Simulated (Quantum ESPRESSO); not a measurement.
# CaO(001) films on Ta(100), stepped through the number of film layers, part 3 of 9

Aim: how the results for CaO(001) films on Ta(100) change with the number of film layers.

Quantum ESPRESSO 7.5; plane-wave DFT, PBE, GBRV ultrasoft pseudopotentials.

So far. Step 2 (Relaxing cell and ions of the reference):  The last row is no step: it is a fresh SCF in the final cell with a new plane-wave basis, -0 meV from the row before. Step 3 (Relaxing the ions, 0 layers): The relaxation lowers the energy by 36 meV an atom. On the free atoms the largest force ends at 0.000 eV/Å.

## Step 4: SCF with pw.x, 0 layers

A run against the electrode at this charge.

File m0.q0.in:

```
&control
  prefix = 'm0.q0'
  outdir = './out'
  pseudo_dir = './pseudo'
  calculation = 'scf'
  tprnfor = .true.
/
&system
  ibrav = 0
  nat = 4
  ntyp = 1
  ecutwfc = 40
  ecutrho = 200
  occupations = 'smearing'
  smearing = 'mv'
  degauss = 0.02
  assume_isolated = 'esm'
  esm_bc = 'bc3'
  tot_charge = 0.0
/
&electrons
  conv_thr = 1e-09
  mixing_beta = 0.25
  electron_maxstep = 160
  mixing_mode = 'local-TF'
  mixing_ndim = 12
/
ATOMIC_SPECIES
  Ta  180.9479  ta_pbe_v1.uspp.F.UPF
CELL_PARAMETERS angstrom
  3.31666479800000 0.00000000000000 0.00000000000000
  0.00000000000000 3.31666479800000 0.00000000000000
  0.00000000000000 0.00000000000000 20.00520020908459
ATOMIC_POSITIONS crystal
  Ta  0.500000000000 0.500000000000 -0.042196058915
  Ta  0.000000000000 0.000000000000 0.033532971085
  Ta  0.500000000000 0.500000000000 0.116428037485
  Ta  0.000000000000 0.000000000000 0.192157067485
K_POINTS automatic
  8 8 1 0 0 0
```

Run with:

```console
$ OMP_NUM_THREADS=1 mpirun -n 8 pw.x -nk 4 -in m0.q0.in > m0.q0.out
```

Output:

```text
[banner, memory and clock lines left out]
Program PWSCF v.7.5 starts
[citation notice left out]

[...]
Message from routine setup:
[...]
bravais-lattice index     =            0
     lattice parameter (alat)  =       6.2676  a.u.
     unit-cell volume          =    1485.0554 (a.u.)^3
     number of atoms/cell      =            4
     number of atomic types    =            1
     number of electrons       =        52.00
     number of Kohn-Sham states=           31
     kinetic-energy cutoff     =      40.0000  Ry
     charge density cutoff     =     200.0000  Ry
     scf convergence threshold =      1.0E-09
     mixing beta               =       0.2500
     number of iterations used =           12  local-TF  mixing
     Exchange-correlation= SLA  PW   PBE  PBE
                           (   1   4   3   4   0   0   0)

     Effective Screening Medium Method
     Boundary Conditions: Vacuum-Slab-Metal
     total charge in unit cell        =   0.0000
     grid points for fit at edges     =        4

[...]
PseudoPot. # 1 for Ta read from file:
     ./pseudo/ta_pbe_v1.uspp.F.UPF
     Pseudo is Ultrasoft + core correction, Zval = 13.0
     Generated by new atomic code, or converted to UPF format
     Using radial grid of  921 points,  7 beta functions with:
                l(1) =   0
                l(2) =   0
                l(3) =   1
                l(4) =   1
                l(5) =   2
                l(6) =   2
                l(7) =   3
     Q(r) pseudized with  6 coefficients,  rinner =    1.300   1.300   1.300
                                                       1.300   1.300   1.300
                                                       1.300

     atomic species   valence    mass     pseudopotential
     Ta               13.00   180.94790     Ta( 1.00)

      8 Sym. Ops. (no inversion) found

[...]
number of k points=    15  Marzari-Vanderbilt smearing, width (Ry)=  0.0200
[...]
Dense  grid:    70767 G-vectors     FFT dimensions: (  30,  30, 180)

     Smooth grid:    50737 G-vectors     FFT dimensions: (  25,  25, 160)

     Initial potential from superposition of free atoms

     starting charge      51.9956, renormalised to      52.0000

     negative rho (up, down):  3.767E-01 0.000E+00
     Starting wfcs are   52 randomized atomic wfcs

     per-process dynamical memory:    34.6 Mb

     Self-consistent Calculation

     iteration #  1     ecut=    40.00 Ry     beta= 0.25
     Davidson diagonalization with overlap
     ethr =  1.00E-02,  avg # of iterations =  1.1

     negative rho (up, down):  3.790E-01 0.000E+00

     total energy              =    -567.30501640 Ry
     estimated scf accuracy    <       2.32503375 Ry

     iteration #  2     ecut=    40.00 Ry     beta= 0.25
[...]
negative rho (up, down):  3.971E-01 0.000E+00

[...]
total energy              =    -566.75694715 Ry
     estimated scf accuracy    <       1.86530099 Ry

     iteration #  3     ecut=    40.00 Ry     beta= 0.25
[...]
negative rho (up, down):  3.842E-01 0.000E+00

[...]
total energy              =    -566.82747888 Ry
     estimated scf accuracy    <       2.60001311 Ry

     iteration #  4     ecut=    40.00 Ry     beta= 0.25
[...]
negative rho (up, down):  3.842E-01 0.000E+00

[...]
total energy              =    -567.23932832 Ry
     estimated scf accuracy    <       0.46783283 Ry

     iteration #  5     ecut=    40.00 Ry     beta= 0.25
[...]
negative rho (up, down):  3.909E-01 0.000E+00

[...]
total energy              =    -567.18844966 Ry
     estimated scf accuracy    <       0.83649453 Ry

     iteration #  6     ecut=    40.00 Ry     beta= 0.25
[...]
negative rho (up, down):  3.884E-01 0.000E+00

[...]
total energy              =    -567.22294553 Ry
     estimated scf accuracy    <       0.42138091 Ry

[...]
iteration # 80     ecut=    40.00 Ry     beta= 0.25
[...]
negative rho (up, down):  3.920E-01 0.000E+00

[...]
total energy              =    -567.24051016 Ry
     estimated scf accuracy    <          1.7E-09 Ry

     iteration # 81     ecut=    40.00 Ry     beta= 0.25
[...]
negative rho (up, down):  3.920E-01 0.000E+00

[...]
total energy              =    -567.24051015 Ry
     estimated scf accuracy    <          5.2E-09 Ry

     iteration # 82     ecut=    40.00 Ry     beta= 0.25
[...]
negative rho (up, down):  3.920E-01 0.000E+00

[...]
total energy              =    -567.24050988 Ry
     estimated scf accuracy    <          3.0E-09 Ry

     iteration # 83     ecut=    40.00 Ry     beta= 0.25
[...]
negative rho (up, down):  3.920E-01 0.000E+00

[...]
End of self-consistent calculation

          k = 0.0000 0.0000 0.0000 (  6309 PWs)   bands (ev):

   -72.0351 -72.0337 -71.1874 -71.0934 -38.6350 -38.5899 -38.4677 -38.4677
   -38.4280 -38.4280 -37.8656 -37.6751 -37.6751 -37.4258 -37.3214 -37.3214
   -11.2896  -9.2343  -7.7413  -7.3412  -7.0756  -6.4437  -3.9856  -3.8118
    -3.6314  -3.4347  -3.3565  -3.3565  -3.2543  -3.2543  -2.3588

          k = 0.0000 0.1250 0.0000 (  6333 PWs)   bands (ev):

   -72.0333 -72.0321 -71.1836 -71.0966 -38.6527 -38.5940 -38.4877 -38.4832
   -38.4511 -38.4173 -37.8330 -37.7239 -37.6733 -37.3891 -37.3459 -37.3437
   -10.9704  -9.0163  -7.5451  -7.1342  -7.0862  -6.2321  -4.2941  -4.0398
    -4.0241  -3.8509  -3.7274  -3.0177  -3.0166  -2.9591  -2.8096

[...]
the Fermi energy is    -3.8332 ev

!    total energy              =    -567.24050931 Ry
     estimated scf accuracy    <          7.5E-10 Ry
     smearing contrib. (-TS)   =      -0.00094027 Ry
     internal energy E=F+TS    =    -567.23956904 Ry

     The total energy is F=E-TS. E is the sum of the following terms:
     one-electron contribution =  -24453.09309468 Ry
     hartree contribution      =   12208.55453188 Ry
     xc contribution           =    -168.66654398 Ry
     ewald contribution        =   11845.96553774 Ry

     convergence has been achieved in  83 iterations

     negative rho (up, down):  3.920E-01 0.000E+00

     Forces acting on atoms (cartesian axes, Ry/au):

     atom    1 type  1   force =     0.00000000    0.00000000    0.00001897
     atom    2 type  1   force =     0.00000000    0.00000000   -0.00417991
     atom    3 type  1   force =     0.00000000    0.00000000    0.00414392
     atom    4 type  1   force =     0.00000000    0.00000000   -0.00002932

     Total force =     0.005886     Total SCF correction =     0.000075

[...]
```

Run time: 77 s. Hardware: 8 MPI ranks of Arm Neoverse V2, shared host; peak memory 0.94 GiB.

Numbers from this step:

- Fermi energy: -3.833 eV
- vacuum line at the lower end of the cell, over the Fermi level: 3.836 eV
- slope of the potential above: 6.77e-4 eV/Å
- vacuum line at the upper end of the cell, over the Fermi level: 3.833 eV

Electrostatic potential energy of an electron; zero at the Fermi level. Potential energy, planar mean against z:

| z (Å) | potential energy, planar mean (eV) |
| --- | --- |
| -10.0 | 3.84 |
| -9.5 | 3.84 |
| -9.0 | 3.84 |
| -8.5 | 3.84 |
| -8.0 | 3.84 |
| -7.5 | 3.84 |
| -7.0 | 3.84 |
| -6.5 | 3.83 |
| -6.0 | 3.83 |
| -5.5 | 3.83 |
| -5.0 | 3.83 |
| -4.5 | 3.82 |
| -4.0 | 3.78 |
| -3.5 | 3.68 |
| -3.0 | 3.41 |
| -2.5 | 2.62 |
| -2.0 | 0.495 |
| -1.5 | -3.76 |
| -1.0 | -5.16 |
| -0.5 | -6.36 |
| 0.0 | -7.33 |
| 0.5 | -5.37 |
| 1.0 | -5.37 |
| 1.5 | -6.17 |
| 2.0 | -5.37 |
| 2.5 | -5.36 |
| 3.0 | -7.33 |
| 3.5 | -6.38 |
| 4.0 | -5.16 |
| 4.5 | -3.78 |
| 5.0 | 0.501 |
| 5.5 | 2.62 |
| 6.0 | 3.41 |
| 6.5 | 3.68 |
| 7.0 | 3.78 |
| 7.5 | 3.81 |
| 8.0 | 3.83 |
| 8.5 | 3.83 |
| 9.0 | 3.83 |
| 9.5 | 3.83 |

## Step 5: SCF with pw.x, 0 layers

m0.q1.in is the input of step 4 with these lines changed:

```diff
@@ -1,3 +1,3 @@
 &control
-  prefix = 'm0.q0'
+  prefix = 'm0.q1'
   outdir = './out'
@@ -18,3 +18,3 @@
   esm_bc = 'bc3'
-  tot_charge = 0.0
+  tot_charge = 0.02191
 /
@@ -26,2 +26,3 @@
   mixing_ndim = 12
+  startingpot = 'file'
 /
```

Run with:

```console
$ cp -r out/m0.q0.save out/m0.q1.save
$ OMP_NUM_THREADS=1 mpirun -n 8 pw.x -nk 4 -in m0.q1.in > m0.q1.out
```

Output:

```text
[banner, memory and clock lines left out]
Program PWSCF v.7.5 starts
[citation notice left out]

[...]
Message from routine setup:
[...]
bravais-lattice index     =            0
     lattice parameter (alat)  =       6.2676  a.u.
     unit-cell volume          =    1485.0554 (a.u.)^3
     number of atoms/cell      =            4
     number of atomic types    =            1
     number of electrons       =        51.98
     number of Kohn-Sham states=           31
     kinetic-energy cutoff     =      40.0000  Ry
     charge density cutoff     =     200.0000  Ry
     scf convergence threshold =      1.0E-09
     mixing beta               =       0.2500
     number of iterations used =           12  local-TF  mixing
     Exchange-correlation= SLA  PW   PBE  PBE
                           (   1   4   3   4   0   0   0)

     Effective Screening Medium Method
     Boundary Conditions: Vacuum-Slab-Metal
     total charge in unit cell        =   0.0219
     grid points for fit at edges     =        4

[...]
PseudoPot. # 1 for Ta read from file:
     ./pseudo/ta_pbe_v1.uspp.F.UPF
     Pseudo is Ultrasoft + core correction, Zval = 13.0
     Generated by new atomic code, or converted to UPF format
     Using radial grid of  921 points,  7 beta functions with:
                l(1) =   0
                l(2) =   0
                l(3) =   1
                l(4) =   1
                l(5) =   2
                l(6) =   2
                l(7) =   3
     Q(r) pseudized with  6 coefficients,  rinner =    1.300   1.300   1.300
                                                       1.300   1.300   1.300
                                                       1.300

     atomic species   valence    mass     pseudopotential
     Ta               13.00   180.94790     Ta( 1.00)

      8 Sym. Ops. (no inversion) found

[...]
number of k points=    15  Marzari-Vanderbilt smearing, width (Ry)=  0.0200
[...]
Dense  grid:    70767 G-vectors     FFT dimensions: (  30,  30, 180)

     Smooth grid:    50737 G-vectors     FFT dimensions: (  25,  25, 160)

     The initial density is read from file :
     ./out/m0.q1.save/charge-density

     starting charge      52.0000, renormalised to      51.9781

     negative rho (up, down):  3.918E-01 0.000E+00
     Starting wfcs are   52 randomized atomic wfcs

     per-process dynamical memory:    34.6 Mb

     Self-consistent Calculation

     iteration #  1     ecut=    40.00 Ry     beta= 0.25
     Davidson diagonalization with overlap
     c_bands:  2 eigenvalues not converged
     ethr =  1.00E-05,  avg # of iterations = 20.7

     negative rho (up, down):  3.920E-01 0.000E+00

     total energy              =    -567.23585075 Ry
     estimated scf accuracy    <       1.11453330 Ry

     iteration #  2     ecut=    40.00 Ry     beta= 0.25
[...]
negative rho (up, down):  3.924E-01 0.000E+00

[...]
total energy              =    -567.22317807 Ry
     estimated scf accuracy    <       0.35204927 Ry

     iteration #  3     ecut=    40.00 Ry     beta= 0.25
[...]
negative rho (up, down):  3.921E-01 0.000E+00

[...]
total energy              =    -567.23164514 Ry
     estimated scf accuracy    <       0.01452825 Ry

     iteration #  4     ecut=    40.00 Ry     beta= 0.25
[...]
negative rho (up, down):  3.920E-01 0.000E+00

[...]
total energy              =    -567.23489198 Ry
     estimated scf accuracy    <       0.04534377 Ry

     iteration #  5     ecut=    40.00 Ry     beta= 0.25
[...]
negative rho (up, down):  3.916E-01 0.000E+00

[...]
total energy              =    -567.23598422 Ry
     estimated scf accuracy    <       0.00277403 Ry

     iteration #  6     ecut=    40.00 Ry     beta= 0.25
[...]
c_bands:  1 eigenvalues not converged
[...]
negative rho (up, down):  3.916E-01 0.000E+00

[...]
total energy              =    -567.23647713 Ry
     estimated scf accuracy    <       0.00383515 Ry

[...]
iteration # 53     ecut=    40.00 Ry     beta= 0.25
[...]
negative rho (up, down):  3.920E-01 0.000E+00

[...]
total energy              =    -567.23300108 Ry
     estimated scf accuracy    <       0.00000002 Ry

     iteration # 54     ecut=    40.00 Ry     beta= 0.25
[...]
negative rho (up, down):  3.920E-01 0.000E+00

[...]
total energy              =    -567.23300154 Ry
     estimated scf accuracy    <       0.00000002 Ry

     iteration # 55     ecut=    40.00 Ry     beta= 0.25
[...]
negative rho (up, down):  3.920E-01 0.000E+00

[...]
total energy              =    -567.23299944 Ry
     estimated scf accuracy    <       0.00000003 Ry

     iteration # 56     ecut=    40.00 Ry     beta= 0.25
[...]
negative rho (up, down):  3.920E-01 0.000E+00

[...]
End of self-consistent calculation

          k = 0.0000 0.0000 0.0000 (  6309 PWs)   bands (ev):

   -73.4535 -73.4461 -72.5983 -72.5043 -40.0542 -40.0076 -39.8814 -39.8814
   -39.8417 -39.8417 -39.2767 -39.0863 -39.0863 -38.8372 -38.7324 -38.7324
   -12.7009 -10.6458  -9.1529  -8.7537  -8.4866  -7.8565  -5.3671  -5.1675
    -5.0445  -4.8463  -4.7697  -4.7697  -4.6682  -4.6678  -3.7713

          k = 0.0000 0.1250 0.0000 (  6333 PWs)   bands (ev):

   -73.4518 -73.4444 -72.5945 -72.5075 -40.0714 -40.0119 -39.9023 -39.8960
   -39.8649 -39.8310 -39.2443 -39.1354 -39.0845 -38.8004 -38.7570 -38.7547
   -12.3817 -10.4277  -8.9567  -8.5466  -8.4974  -7.6446  -5.6952  -5.4522
    -5.4115  -5.2623  -5.1181  -4.4306  -4.4162  -4.3657  -4.2243

[...]
the Fermi energy is    -5.2455 ev

!    total energy              =    -567.23300107 Ry
     estimated scf accuracy    <          3.9E-10 Ry
     smearing contrib. (-TS)   =      -0.00093771 Ry
     internal energy E=F+TS    =    -567.23206336 Ry

     The total energy is F=E-TS. E is the sum of the following terms:
     one-electron contribution =  -24447.69356620 Ry
     hartree contribution      =   12203.15663403 Ry
     xc contribution           =    -168.66066893 Ry
     ewald contribution        =   11845.96553774 Ry

     convergence has been achieved in  56 iterations

     negative rho (up, down):  3.920E-01 0.000E+00

     Forces acting on atoms (cartesian axes, Ry/au):

     atom    1 type  1   force =     0.00000000    0.00000000   -0.00012091
     atom    2 type  1   force =     0.00000000    0.00000000   -0.00383045
     atom    3 type  1   force =     0.00000000    0.00000000    0.00480186
     atom    4 type  1   force =     0.00000000    0.00000000   -0.00076013

     Total force =     0.006191     Total SCF correction =     0.000152

[...]
```

It took 56 s on 8 MPI ranks; peak memory 0.94 GiB.

This step gave:

```
Fermi energy                                                   : -5.245 eV
vacuum line at the lower end of the cell, over the Fermi level : 3.838 eV
slope of the potential above                                   : 0.3597 eV/Å
vacuum line at the upper end of the cell, over the Fermi level : 5.245 eV
```

Electrostatic potential energy of an electron; zero at the Fermi level. Potential energy, planar mean against z:

z (Å), potential energy, planar mean (eV) and a bar from the least value:
```
    -10.0       3.84 ###########################
     -9.5       3.84 ###########################
     -9.0       3.84 ###########################
     -8.5       3.84 ###########################
     -8.0       3.84 ###########################
     -7.5       3.84 ###########################
     -7.0       3.84 ###########################
     -6.5       3.84 ###########################
     -6.0       3.84 ###########################
     -5.5       3.83 ###########################
     -5.0       3.83 ###########################
     -4.5       3.82 ###########################
     -4.0       3.78 ###########################
     -3.5       3.68 ###########################
     -3.0       3.41 ##########################
     -2.5       2.62 ########################
     -2.0       0.50 ###################
     -1.5      -3.75 #########
     -1.0      -5.16 #####
     -0.5      -6.36 ##
      0.0      -7.32 
      0.5      -5.37 #####
      1.0      -5.37 #####
      1.5      -6.17 ###
      2.0      -5.37 #####
      2.5      -5.36 #####
      3.0      -7.33 
      3.5      -6.38 ##
      4.0      -5.16 #####
      4.5      -3.80 #########
      5.0       0.46 ###################
      5.5       2.60 ########################
      6.0       3.48 ##########################
      6.5       3.88 ###########################
      7.0       4.13 ############################
      7.5       4.33 ############################
      8.0       4.52 #############################
      8.5       4.70 #############################
      9.0       4.88 ##############################
      9.5       5.06 ##############################
```

[end of part 3 of 9]

[Logs are printed without paths, hosts, clocks, repeated set-up lines and the standing remarks that a program may print on its own settings, such as how far it seeks lower states.]

[Hosts, paths, dates, database ids (printed as entryN), source tags and the programs' standing remarks are cut or masked in the printed files.]

[Maps of the electrostatic potential energy from the unnamed code leave out the sawtooth potential of an applied field or a dipole correction, so their vacuum need not be flat; planar profiles and work functions include it.]
